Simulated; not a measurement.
Records of electronic-structure calculations.

## A ladder of settings on Al(111)/C(110) interface (116 atoms)

The cell holds 116 atoms: 20 Al and 96 C. Its edges and angles: a = 7.577 Å, b = 9.920 Å, c = 22.532 Å, α = 90.0°, β = 90.0°, γ = 109.1°. It derives from Al and C. fcc Al(111), 2 repeat layers, 10 surface cells, strained +0.00 and -0.00 %; diamond-structure C(110), 6 layers, 8 cells, +0.13 and -1.67 %; outer planes 1.85 A apart, 12 A of vacuum above; not relaxed, displaced by a Gaussian of 0.02 A. Regions: Al, 20 atoms (20 Al); C, 96 atoms (96 C). Vacuum lies along c.

- method: Kohn-Sham DFT, PBE, PAW (set soft_2), plane waves (and 3 further levels or steps)
- program: unnamed code
- settings of one run: cutoff 420 eV, 2×2×1 k-mesh, Gaussian occupations, smearing width 0.05 eV, threads 8, repeats 1×1×1
- cost: 8 runs, 14 min in all on 8 threads of Arm Neoverse V2, shared host (the runs of this entry)
- notes: The program’s warnings: xc potential rough in thin density. At 116 atoms the run with support functions high takes roughly 3.4 times the time of plane waves (whose run also made extra analyses, so the like-for-like ratio is larger), in 20 SCF cycles against 14. In the reference run: 4 levels are partly filled, by over 2 % (on the run’s k-points): no clear gap opens at this level. Levels of broken or missing bonds inside a gap of the host would look the same. The geometry was built by rule, was displaced at random and isn’t relaxed at this level: its force components are 1.4 eV/Å r.m.s. The host structure and its lattice constant were typed by rule, without a check against the phase diagram. Beside vacuum, support functions can miss their usual error bounds without a warning. The main run has no spin polarisation, so any moments at edges, vacancies or dangling bonds can’t form in it.
- free energy per atom: -299.7785 eV/atom
- r.m.s. force component: 1.392 eV/Å
- wall time of the 8 DFT runs: 14 min

Tightening the reference moves its forces by 0.41 % with cutting off the images along the normal and 2.0e-4 % with the preset high at the same cutoff, within the tolerance. No finished run tests a higher cutoff or a denser k-mesh on its own, so convergence there is open, and in a cell without a clear gap sampling can be the largest error. Of the other numerical variants, support functions high (0.040 %) stays within 1 % of the reference; cutoff 250 eV (13 %) lies over 1 %. Among the changes of functional, dispersion, potentials or spin set against this reference, rPW86 exchange with PBE correlation+rVV10 moves the forces most, by 46 meV/Å r.m.s. (3.3 %).

[Hosts, paths, dates, database ids (printed as entryN), source tags and the programs' standing remarks are cut or masked in the printed files.]
